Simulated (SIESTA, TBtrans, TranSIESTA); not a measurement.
# Transport through 3 layers of LiF(001) between Ag(100) leads (relaxed at zero bias, lead layers held)

A study of how the conductance of 3 layers of LiF(001) between Ag(100) leads (relaxed at zero bias, lead layers held) changes with the level of theory. The current runs along the third cell vector; the first and last atoms are layers of the leads.

Calculated with SIESTA 5.4.2, TranSIESTA 5.4.2 and TBtrans 5.4.2; PBE, numerical atomic orbitals (DZP), PseudoDojo norm-conserving files converted to PSML; other levels are named step by step, in the first sound run; inputs show where later runs differ.

## Step 1: The structure

The cell holds 19 atoms: 13 Ag, 3 F and 3 Li. Its edges and angles: a = 2.934 Å, b = 2.934 Å, c = 34.400 Å, α = 90.0°, β = 90.0°, γ = 90.0°. Regions: left electrode layer, 4 atoms (4 Ag); scattering region, 11 atoms (5 Ag, 3 F and 3 Li); right electrode layer, 4 atoms (4 Ag). The structure's axis is c.

## Step 2: Relaxation with the leads held

The cell was put together by a script, and a conductance hangs on how the channel binds, so the channel relaxes first, in a cell of fixed length. The input lists the atoms that are held; the electrode layers are among them, since they must match the electrode run.

Input file RELAX.fdf:

```
SystemLabel RELAX
NumberOfAtoms 19
NumberOfSpecies 3
%block ChemicalSpeciesLabel
  1 47 Ag
  2 9 F
  3 3 Li
%endblock ChemicalSpeciesLabel
LatticeConstant 1.0 Ang
%block LatticeVectors
  2.934493 0.000000 0.000000
  0.000000 2.934493 0.000000
  0.000000 0.000000 34.400000
%endblock LatticeVectors
AtomicCoordinatesFormat Ang
%block AtomicCoordinatesAndAtomicSpecies
  0.000000 0.000000 1.037500 1
  1.467247 1.467247 3.112500 1
  0.000000 0.000000 5.187500 1
  1.467247 1.467247 7.262500 1
  0.000000 0.000000 9.337500 1
  1.467247 1.467247 11.412500 1
  1.467247 1.467247 14.112500 2
  0.000000 0.000000 14.112500 3
  0.000000 0.000000 16.162500 2
  1.467247 1.467247 16.162500 3
  1.467247 1.467247 18.212500 2
  0.000000 0.000000 18.212500 3
  1.467247 1.467247 20.912500 1
  0.000000 0.000000 22.987500 1
  1.467247 1.467247 25.062500 1
  0.000000 0.000000 27.137500 1
  1.467247 1.467247 29.212500 1
  0.000000 0.000000 31.287500 1
  1.467247 1.467247 33.362500 1
%endblock AtomicCoordinatesAndAtomicSpecies
XC.Functional GGA
XC.Authors PBE
PAO.BasisSize DZP
PAO.EnergyShift 0.01 Ry
PAO.SplitNorm 0.15
Mesh.Cutoff 250 Ry
ElectronicTemperature 800 K
Spin non-polarized
MaxSCFIterations 70
SCF.MustConverge true
SCF.DM.Tolerance 0.001
SCF.H.Tolerance 0.01 eV
SCF.Mixer.Method Pulay
SCF.Mixer.Weight 0.05
SCF.Mixer.History 10
WriteMullikenPop 1
PAO.Polarization.NonPerturbative true
%block kgrid.MonkhorstPack
  6 0 0 0.0
  0 6 0 0.0
  0 0 2 0.0
%endblock kgrid.MonkhorstPack
Diag.ParallelOverK true
MD.TypeOfRun Broyden
MD.Steps 16
MD.MaxForceTol 0.08 eV/Ang
MD.MaxDispl 0.15 Ang
Geometry.Must.Converge false
WriteForces true
WriteMDXmol true
%block Geometry.Constraints
  atom [1 -- 4]
  atom [16 -- 19]
%endblock Geometry.Constraints
```

Launch:

```bash
$ OMP_NUM_THREADS=1 mpirun -n 4 siesta RELAX.fdf > relax.out
```

The log of the run:

```text
[set-up: chosen lines alone; mixer, timer, moment and ruler lines and repeats of a warning are left out throughout]
                           *  WELCOME TO SIESTA  *
reinit: Reading from file RELAX.fdf
reinit: System Label: RELAX
Semicore shell(s) with  8 electrons included in the valence for Ag
Semicore shell(s) with  2 electrons included in the valence for Li
%block PAO.Basis                 # Define Basis set
# WARNING: This information might be incomplete!
Ag                    5                    # Species label, number of l-shells
 n=4   0   1                         # n, l, Nzeta
   2.481
   1.000
 n=5   0   2                         # n, l, Nzeta
   6.899      5.057
   1.000      1.000
 n=4   1   1                         # n, l, Nzeta
   2.799
   1.000
 n=5   1   1                         # n, l, Nzeta
   6.899
   1.000
 n=4   2   2                         # n, l, Nzeta
   4.369      2.859
   1.000      1.000
F                     3                    # Species label, number of l-shells
 n=2   0   2                         # n, l, Nzeta
   3.215      2.050
   1.000      1.000
 n=2   1   2                         # n, l, Nzeta
   3.929      2.489
   1.000      1.000
 n=3   2   1                         # n, l, Nzeta
   3.929
   1.000
Li                    3                    # Species label, number of l-shells
 n=1   0   1                         # n, l, Nzeta
   2.447
   1.000
 n=2   0   2                         # n, l, Nzeta
   8.986      6.783
   1.000      1.000
 n=2   1   1                         # n, l, Nzeta
   8.986
   1.000
%endblock PAO.Basis
siesta: System type = bulk
initatomlists: Number of atoms, orbitals, and projectors:     19   304   297
redata: Spin configuration                          = none
redata: Mesh Cutoff                                 =   250.0000 Ry
redata: Max. number of SCF Iter                     =       70
Total number of electrons:   277.000000
siesta: k-grid: Number of k-points = 46
  [ 1 -- 4 ]
  [ 16 -- 19 ]
                        Begin Broyden opt. move =      0
Attempting to read DM from file... Failed...
InitMesh: MESH = 30 x 30 x 360 = 324000
InitMesh: Mesh cutoff (required, used) =   250.000   288.854 Ry
[...]
iscf     Eharris(eV)        E_KS(eV)     FreeEng(eV)     dDmax    Ef(eV) dHmax(eV)
   scf:    1   -56225.142468   -57034.657372   -57034.737807  1.493811 -0.831354180.388442
   scf:    2   -40973.995573   -52506.576696   -52506.723874  2.771993 -0.040637564.498117
   scf:    3   -56070.003272   -57308.172763   -57308.240248  2.993604 -1.540906 98.140665
   scf:    4   -57431.957175   -57394.983390   -57395.089046  0.184824 -1.788171 26.931620
   scf:    5   -57423.518981   -57410.503478   -57410.597958  0.153619 -2.119083 16.824161
   scf:    6   -57433.740599   -57428.423312   -57428.487087  0.435074 -3.033635 11.337790
   scf:    7   -57429.064015   -57428.982568   -57429.045281  0.034673 -3.084402 11.003863
   scf:    8   -57431.311165   -57430.534682   -57430.600156  0.121039 -3.240632  7.827672
   scf:    9   -57431.258527   -57430.952625   -57431.020723  0.011159 -3.199613  4.843269
   scf:   10   -57430.771787   -57431.101329   -57431.171028  0.027195 -3.094898  2.246845
   scf:   11   -57431.161154   -57431.177503   -57431.246471  0.009082 -3.132577  0.886179
   scf:   12   -57431.129049   -57431.164938   -57431.234379  0.023657 -3.133444  1.106266
   scf:   13   -57431.187862   -57431.184243   -57431.253618  0.010572 -3.126584  0.428035
   scf:   14   -57431.169236   -57431.179761   -57431.249487  0.018032 -3.146253  0.849515
[... further lines left out ...]
   scf:    8   -57431.190588   -57431.190585   -57431.260114  0.000031 -3.160106  0.011210
   scf:    9   -57431.190579   -57431.190584   -57431.260115  0.000035 -3.160084  0.007358
SCF Convergence by DM+H criterion
max |DM_out - DM_in|         :     0.0000349666
max |H_out - H_in|      (eV) :     0.0073582493
SCF cycle converged after 9 iterations
[...]
siesta: E_KS(eV) =           -57431.1906
[...]
Max    0.158376    constrained
[...]
Begin Broyden opt. move =      2
[...]
InitMesh: MESH = 30 x 30 x 360 = 324000
InitMesh: Mesh cutoff (required, used) =   250.000   288.854 Ry
[...]
iscf     Eharris(eV)        E_KS(eV)     FreeEng(eV)     dDmax    Ef(eV) dHmax(eV)
   scf:    1   -57431.174033   -57431.191040   -57431.259790  0.030577 -3.176978  0.951490
   scf:    2   -57308.332142   -57390.494663   -57390.542856  0.075311 -3.261887 57.465341
   scf:    3   -57432.018047   -57431.197788   -57431.265971  0.073519 -3.178152  0.689658
   scf:    4   -57431.202326   -57431.203334   -57431.271572  0.000952 -3.177832  0.282154
   scf:    5   -57431.203689   -57431.204177   -57431.272408  0.000427 -3.176976  0.113781
   scf:    6   -57431.197414   -57431.202334   -57431.270324  0.000711 -3.175686  0.428381
   scf:    7   -57431.195063   -57431.202706   -57431.270824  0.000960 -3.174601  0.373466
   scf:    8   -57431.205078   -57431.204570   -57431.272607  0.000401 -3.174546  0.057922
   scf:    9   -57431.204578   -57431.204646   -57431.272623  0.000418 -3.173864  0.056885
   scf:   10   -57431.203593   -57431.204393   -57431.272378  0.000290 -3.173156  0.150286
mix: Pulay -- inversion failed, > SVD [rank/size] 5 / 9
   scf:   11   -57431.204798   -57431.204698   -57431.272663  0.000170 -3.173347  0.023793
   scf:   12   -57431.204256   -57431.204587   -57431.272522  0.000229 -3.173300  0.107966
   scf:   13   -57431.204692   -57431.204712   -57431.272672  0.000124 -3.173128  0.002409
SCF Convergence by DM+H criterion
max |DM_out - DM_in|         :     0.0001239798
max |H_out - H_in|      (eV) :     0.0024085122
SCF cycle converged after 13 iterations
[...]
siesta: E_KS(eV) =           -57431.2047
[...]
Max    0.093563    constrained
[...]
Begin Broyden opt. move =      3
[...]
InitMesh: MESH = 30 x 30 x 360 = 324000
InitMesh: Mesh cutoff (required, used) =   250.000   288.854 Ry
[...]
iscf     Eharris(eV)        E_KS(eV)     FreeEng(eV)     dDmax    Ef(eV) dHmax(eV)
   scf:    1   -57431.067301   -57431.166090   -57431.234377  0.006529 -3.170605  1.738749
   scf:    2   -57057.754305   -57307.476002   -57307.538910  0.123241 -3.547216101.269841
   scf:    3   -57434.711395   -57431.197789   -57431.265515  0.120865 -3.173508  0.889476
   scf:    4   -57431.200627   -57431.202861   -57431.270667  0.000983 -3.173207  0.554825
   scf:    5   -57431.207555   -57431.206146   -57431.274007  0.000559 -3.172982  0.149883
   scf:    6   -57431.205942   -57431.206346   -57431.274226  0.000315 -3.172867  0.072996
   scf:    7   -57431.205738   -57431.206283   -57431.274100  0.000257 -3.173101  0.125213
   scf:    8   -57431.205697   -57431.206316   -57431.274163  0.000330 -3.173013  0.104409
   scf:    9   -57431.206520   -57431.206483   -57431.274300  0.000134 -3.173294  0.002701
SCF Convergence by DM+H criterion
max |DM_out - DM_in|         :     0.0001336752
max |H_out - H_in|      (eV) :     0.0027014745
SCF cycle converged after 9 iterations
[...]
siesta: E_KS(eV) =           -57431.2065
[...]
Max    0.070601    constrained
[...]
outcoor: Relaxed atomic coordinates (Ang):
[...]
siesta: Final energy (eV):
siesta:  Band Struct. =   -8695.117126
siesta:       Kinetic =   20493.068996
siesta:       Hartree =   39076.168039
siesta:         Edftu =       0.000000
siesta:       Eso     =       0.000000
siesta:    Ext. field =       0.000000
siesta:         Exch. =   -8302.408007
siesta:         Corr. =    -480.005501
siesta:     Bulk bias =       0.000000
siesta:   Exch.-corr. =   -8782.413508
siesta:  Ion-electron =  -99798.797624
siesta:       Ion-ion =   -8419.232386
siesta:       Ekinion =       0.000000
siesta: D3 dispersion =       0.000000
siesta:         Total =  -57431.206483
siesta:         Fermi =      -3.173294
[...]
WARNING: BASIS_ENTHALPY and BASIS_HARRIS_ENTHALPY files are deprecated. They will be removed in future releases.
[...]
Mulliken Atomic Populations:
Atom #   charge [q] valence [e]  Species
     1     0.002002   18.997998  Ag
     2    -0.001508   19.001508  Ag
     3     0.000288   18.999712  Ag
     4     0.000306   18.999694  Ag
     5    -0.074471   19.074471  Ag
     6     0.146941   18.853059  Ag
     7    -0.342621    7.342621  F
     8     0.247709    2.752291  Li
     9    -0.382022    7.382022  F
    10     0.427148    2.572852  Li
    11    -0.342408    7.342408  F
    12     0.247608    2.752392  Li
    13     0.146840   18.853160  Ag
    14    -0.074046   19.074046  Ag
    15     0.000144   18.999856  Ag
    16    -0.000011   19.000011  Ag
    17    -0.001307   19.001307  Ag
    18     0.001967   18.998033  Ag
    19    -0.002557   19.002557  Ag
--------------------
 Total    -0.000000
[...]
Job completed
Job completed
```

Elapsed: 97 s, on 4 MPI ranks of Arm Neoverse V2, shared host; peak memory 0.98 GiB.

The steps of the relaxation:

```
step  energy less that of the first step (eV)
   1                                   0.0000
   2                                  -0.0036
   3                                  -0.0177
```

The atoms that moved most (Å):

```
atom     dx     dy      dz  length
Ag13  0.000  0.000   0.032   0.032
 Ag6  0.000  0.000  -0.032   0.032
 Ag5  0.000  0.000   0.029   0.029
Ag14  0.000  0.000  -0.028   0.028
 Li8  0.000  0.000   0.027   0.027
Li12  0.000  0.000  -0.027   0.027
  F7  0.000  0.000   0.022   0.022
 F11  0.000  0.000  -0.021   0.021
```

The relaxed structure:

```xyz
19
Lattice="2.9345 0.0000 0.0000 0.0000 2.9345 0.0000 0.0000 0.0000 34.4000" Properties=species:S:1:pos:R:3 pbc="T T T"
Ag    0.0000    0.0000    1.0375
Ag    1.4672    1.4672    3.1125
Ag    0.0000    0.0000    5.1875
Ag    1.4672    1.4672    7.2625
Ag    0.0000    0.0000    9.3661
Ag    1.4672    1.4672   11.3804
F     1.4672    1.4672   14.1343
Li    0.0000    0.0000   14.1395
F     0.0000    0.0000   16.1622
Li    1.4672    1.4672   16.1623
F     1.4672    1.4672   18.1916
Li    0.0000    0.0000   18.1856
Ag    1.4672    1.4672   20.9447
Ag    0.0000    0.0000   22.9599
Ag    1.4672    1.4672   25.0644
Ag    0.0000    0.0000   27.1375
Ag    1.4672    1.4672   29.2125
Ag    0.0000    0.0000   31.2875
Ag    1.4672    1.4672   33.3625
```

Numbers from this step:

| Property | Result |
| --- | --- |
| free energy | -57431.2743 eV |
| Fermi energy | -3.173 eV |
| orbitals | 304 |
| largest force component on a free atom | 0.07060 eV/Å |
| geometry steps | 4 |

The path lists 3 of the run's 4 geometries; the energy of the last one is missing from the table. From the first geometry to the last the energy changes by -0.0195 eV.

## Step 3: One principal layer of the lead

This step: PBE, numerical atomic orbitals (DZP), PseudoDojo norm-conserving files converted to PSML; periodic bulk run (SIESTA 5.4.2).

System of this step: principal layer of the lead. The structure is cubic, space group Fm-3m (No. 225). Conventional cell: a = 4.150 Å, b = 4.150 Å, c = 4.150 Å, α = 90.00°, β = 90.00°, γ = 90.00°. Ag has 12 Ag at 2.93 Å nearest.

The half-infinite leads enter through self-energies, which come from the Hamiltonian of one bulk principal layer. This run also gives the lead's Fermi level, to which the junction is matched.

Input file ELEC.fdf:

```
SystemLabel ELEC
NumberOfAtoms 4
NumberOfSpecies 3
%block ChemicalSpeciesLabel
  1 47 Ag
  2 9 F
  3 3 Li
%endblock ChemicalSpeciesLabel
LatticeConstant 1.0 Ang
%block LatticeVectors
  2.934493 0.000000 0.000000
  0.000000 2.934493 0.000000
  0.000000 0.000000 8.300000
%endblock LatticeVectors
AtomicCoordinatesFormat Ang
%block AtomicCoordinatesAndAtomicSpecies
  0.000000 0.000000 1.037500 1
  1.467247 1.467247 3.112500 1
  0.000000 0.000000 5.187500 1
  1.467247 1.467247 7.262500 1
%endblock AtomicCoordinatesAndAtomicSpecies
XC.Functional GGA
XC.Authors PBE
PAO.BasisSize DZP
PAO.EnergyShift 0.01 Ry
PAO.SplitNorm 0.15
Mesh.Cutoff 300 Ry
ElectronicTemperature 300 K
Spin non-polarized
MaxSCFIterations 200
SCF.MustConverge true
SCF.DM.Tolerance 0.0001
SCF.H.Tolerance 0.001 eV
SCF.Mixer.Method Pulay
SCF.Mixer.Weight 0.05
SCF.Mixer.History 10
WriteMullikenPop 1
PAO.Polarization.NonPerturbative true
%block kgrid.MonkhorstPack
  10 0 0 0.0
  0 10 0 0.0
  0 0 12 0.0
%endblock kgrid.MonkhorstPack
Diag.ParallelOverK true
TS.HS.Save true
TS.DE.Save true
```

Launch:

```bash
$ OMP_NUM_THREADS=1 mpirun -n 4 siesta ELEC.fdf > dzp.lead.out
```

The log of the run:

```text
[set-up: chosen lines alone; mixer, timer, moment and ruler lines and repeats of a warning are left out throughout]
                           *  WELCOME TO SIESTA  *
reinit: Reading from file ELEC.fdf
reinit: System Label: ELEC
Semicore shell(s) with  8 electrons included in the valence for Ag
Semicore shell(s) with  2 electrons included in the valence for Li
%block PAO.Basis                 # Define Basis set
# WARNING: This information might be incomplete!
Ag                    5                    # Species label, number of l-shells
 n=4   0   1                         # n, l, Nzeta
   2.481
   1.000
 n=5   0   2                         # n, l, Nzeta
   6.899      5.057
   1.000      1.000
 n=4   1   1                         # n, l, Nzeta
   2.799
   1.000
 n=5   1   1                         # n, l, Nzeta
   6.899
   1.000
 n=4   2   2                         # n, l, Nzeta
   4.369      2.859
   1.000      1.000
F                     3                    # Species label, number of l-shells
 n=2   0   2                         # n, l, Nzeta
   3.215      2.050
   1.000      1.000
 n=2   1   2                         # n, l, Nzeta
   3.929      2.489
   1.000      1.000
 n=3   2   1                         # n, l, Nzeta
   3.929
   1.000
Li                    3                    # Species label, number of l-shells
 n=1   0   1                         # n, l, Nzeta
   2.447
   1.000
 n=2   0   2                         # n, l, Nzeta
   8.986      6.783
   1.000      1.000
 n=2   1   1                         # n, l, Nzeta
   8.986
   1.000
%endblock PAO.Basis
siesta: System type = bulk
initatomlists: Number of atoms, orbitals, and projectors:      4    76    72
redata: Spin configuration                          = none
redata: Mesh Cutoff                                 =   300.0000 Ry
redata: Max. number of SCF Iter                     =      200
Total number of electrons:    76.000000
siesta: k-grid: Number of k-points = 660
Attempting to read DM from file... Failed...
InitMesh: MESH = 32 x 32 x 90 = 92160
InitMesh: Mesh cutoff (required, used) =   300.000   324.961 Ry
[...]
iscf     Eharris(eV)        E_KS(eV)     FreeEng(eV)     dDmax    Ef(eV) dHmax(eV)
   scf:    1   -16813.320232   -16851.165799   -16851.169109  1.344893 -0.320933 13.184916
   scf:    2   -16860.070717   -16855.728457   -16855.730987  0.179246 -0.621966 11.371244
   scf:    3   -16873.970710   -16868.509598   -16868.513023  0.853239 -1.947045  0.536641
   scf:    4   -16868.221364   -16868.425286   -16868.428471  0.082885 -2.102119  0.939258
   scf:    5   -16868.576825   -16868.511838   -16868.515224  0.074983 -2.140348  0.404751
   scf:    6   -16868.531860   -16868.528106   -16868.531487  0.037732 -2.114794  0.048035
   scf:    7   -16868.525503   -16868.527459   -16868.530846  0.013138 -2.123498  0.095260
   scf:    8   -16868.528783   -16868.528383   -16868.531768  0.007188 -2.115453  0.001961
mix: Pulay -- inversion failed, > SVD [rank/size] 4 / 7
   scf:    9   -16868.528383   -16868.528383   -16868.531768  0.000255 -2.115232  0.001056
   scf:   10   -16868.528383   -16868.528383   -16868.531768  0.000068 -2.115239  0.001562
   scf:   11   -16868.528383   -16868.528383   -16868.531768  0.000012 -2.115244  0.001638
   scf:   12   -16868.528383   -16868.528383   -16868.531768  0.000021 -2.115249  0.001446
   scf:   13   -16868.528383   -16868.528383   -16868.531769  0.000145 -2.115308  0.000026
   scf:   14   -16868.528383   -16868.528383   -16868.531769  0.000000 -2.115308  0.000023
SCF Convergence by DM+H criterion
max |DM_out - DM_in|         :     0.0000004717
max |H_out - H_in|      (eV) :     0.0000234105
SCF cycle converged after 14 iterations
[...]
siesta: E_KS(eV) =           -16868.5284
[...]
Max    0.003263    constrained
[...]
siesta: Final energy (eV):
siesta:  Band Struct. =   -2409.512007
siesta:       Kinetic =    5764.240798
siesta:       Hartree =    3974.361372
siesta:         Edftu =       0.000000
siesta:       Eso     =       0.000000
siesta:    Ext. field =       0.000000
siesta:         Exch. =   -2381.760631
siesta:         Corr. =    -137.866713
siesta:     Bulk bias =       0.000000
siesta:   Exch.-corr. =   -2519.627344
siesta:  Ion-electron =  -14013.649725
siesta:       Ion-ion =  -10073.853485
siesta:       Ekinion =       0.000000
siesta: D3 dispersion =       0.000000
siesta:         Total =  -16868.528383
siesta:         Fermi =      -2.115308
[...]
WARNING: BASIS_ENTHALPY and BASIS_HARRIS_ENTHALPY files are deprecated. They will be removed in future releases.
[...]
Mulliken Atomic Populations:
Atom #   charge [q] valence [e]  Species
     1    -0.000000   19.000000  Ag
     2     0.000000   19.000000  Ag
     3    -0.000000   19.000000  Ag
     4     0.000000   19.000000  Ag
--------------------
 Total    -0.000000
[...]
Job completed
Job completed
```

Run time: 14 s. Hardware: 4 MPI ranks; peak memory 0.71 GiB.

This step gave:

| Item | Value |
| --- | --- |
| free energy | -16868.5318 eV |
| Fermi energy | -2.115 eV |
| orbitals | 76 |
| largest coupling past the next principal layer | 0 eV |

SIESTA lists orbital radii in bohr. The longest on the lead's atoms, 6.90 bohr, is 3.65 Å, so two such orbitals overlap up to 7.30 Å; the nearest atoms of layers two apart are 10.58 Å apart. The projectors of the pseudopotentials let the Hamiltonian reach a little farther than the overlap.

A principal layer may touch only the next one. The stored Hamiltonian has no element past the next layer.

(Continued in part 2 of 3.)

[Logs are printed without paths, hosts, clocks, repeated set-up lines and the standing remarks that a program may print on its own settings, such as how far it seeks lower states.]

[Hosts, paths, dates, database ids (printed as entryN), source tags and the programs' standing remarks are cut or masked in the printed files.]

[The hand estimate by Mott's formula is printed only where it lies within 25 % of the full integral.]
